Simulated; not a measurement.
Computed results, one entry a study.

Stack of 1T-NbS2 under 1T-PbCl2, unshifted in a perpendicular field. The cell holds 6 atoms: 2 S, 1 Nb, 2 Cl and 1 Pb. Its edges and angles: a = 3.674 Å, b = 3.674 Å, c = 27.583 Å, α = 90.0°, β = 90.0°, γ = 120.0°. Regions: layer 1: 1T-NbS2, 3 atoms (2 S and 1 Nb); layer 2: 1T-PbCl2, 3 atoms (2 Cl and 1 Pb). Vacuum lies along c. The calculation used plane-wave DFT, r2SCAN-D4, built-in PAW (and 1 further level or step), with cutoff 500 eV, 18×18×1 k-mesh, smearing width 0.02585 eV, collinear spin, 2 layers, stack of 1T-NbS2 under 1T-PbCl2, unshifted, PAW set soft 2, starting moments 0.01 -0.66 0.01 0 -0 -0 μB in one of its runs. The gap without field is none. The work function, upper face is 5.56 eV, the step between the vacuum levels is -0.0892 eV and the equivalent conductor thickness, atoms held is 9.62 Å. It took 8 runs, 24 min in all on 4 threads of Arm Neoverse V1, shared host (the runs of this entry). The induced dipole equals that of a perfect conductor 9.62 Å thick, while the outer atoms lie 9.58 Å apart. The two faces differ: the vacuum level above lies 0.09 eV lower than the one below. The run is spin-polarised, with a total moment of -1.00 μB a cell (absolute 1.15). The program's warnings: stability check not made and xc potential rough in thin density. There is no gap over 0.03 eV, with or without the field. For an open d or f shell that can be the fault of a semilocal functional without a Hubbard term. Spin-orbit coupling is left out, which matters for the bands of elements this heavy.

[Hosts, paths, dates, database ids (printed as entryN), source tags and the programs' standing remarks are cut or masked in the printed files.]

[Maps of the electrostatic potential energy from the program leave out the sawtooth potential of an applied field or a dipole correction, so their vacuum need not be flat; planar profiles and work functions include it.]
